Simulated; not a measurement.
The system is Ta(110).

The structure is that after relaxation.

The cell holds 4 atoms: 4 Ta. Its edges and angles: a = 2.867 Å, b = 2.867 Å, c = 25.022 Å, α = 90.0°, β = 90.0°, γ = 70.5°. Vacuum lies along c.

```
Ta
1.0
     2.34052   -1.65500    0.00000
     2.34052    1.65500    0.00000
     0.00000    0.00000   25.02157
Ta
4
Cartesian
  0.0000 0.0000 9.0000
  2.3405 0.0000 11.3405
  0.0000 0.0000 13.6834
  2.3405 0.0000 15.9328
```

Computed with an electronic-structure code: plane-wave DFT, PBE, built-in PAW. Run with cutoff 420 eV, 12×12×1 k-mesh, smearing width 0.1 eV, metal Ta, face 110, adsorbate K, site hollow, 4 layers, coverage 0, PAW set soft 2. Values taken over the cell's volume include its vacuum.

Running mean over 2.341 Å of the planar mean; the ramp of the sawtooth is left out.

**Question.** Predict the electron's electrostatic potential energy less the Fermi level against z.

In the vacuum the potential turns flat, and its height over the Fermi level, 4.82 eV, is the work function of the face beside that plateau.

Table of electron's electrostatic potential energy less the Fermi level by z:

z (Å), electron's electrostatic potential energy less the Fermi level (eV) and a bar from the least value:
```
        4        4.8 ##############################
        5        4.8 ##############################
        6        4.6 ##############################
        7        3.0 ##########################
        8       -5.2 ###########
        9      -10.1 #
       10      -10.0 ##
       11      -10.0 ##
       12      -10.0 ##
       13      -10.0 ##
       14      -10.3 #
       15      -10.9 
       16      -10.1 #
       17       -4.5 ############
       18        3.2 ###########################
       19        4.6 ##############################
       20        4.8 ##############################
       21        4.8 ##############################
```

Wall times in the study that this comes from, which may hold more runs than are used here (PBE, cutoff 420 eV), all on 4 threads of Arm Neoverse V2, shared host:

| run | formula | atoms | k-mesh | wall time |
| --- | --- | --- | --- | --- |
| relaxation of atoms | Ta | 4 | 12×12×1 | 16 s |
| relaxation of atoms | KTa36 | 37 | 4×4×1 | 23 min |
| relaxation of atoms and DOS | KTa16 | 17 | 6×6×1 | 6.7 min |

[Logs are printed without paths, hosts, clocks, repeated set-up lines and the standing remarks that a program may print on its own settings, such as how far it seeks lower states.]

[Hosts, paths, dates, database ids (printed as entryN), source tags and the programs' standing remarks are cut or masked in the printed files.]

[Maps of the electrostatic potential energy from the program leave out the sawtooth potential of an applied field or a dipole correction, so their vacuum need not be flat; planar profiles and work functions include it.]
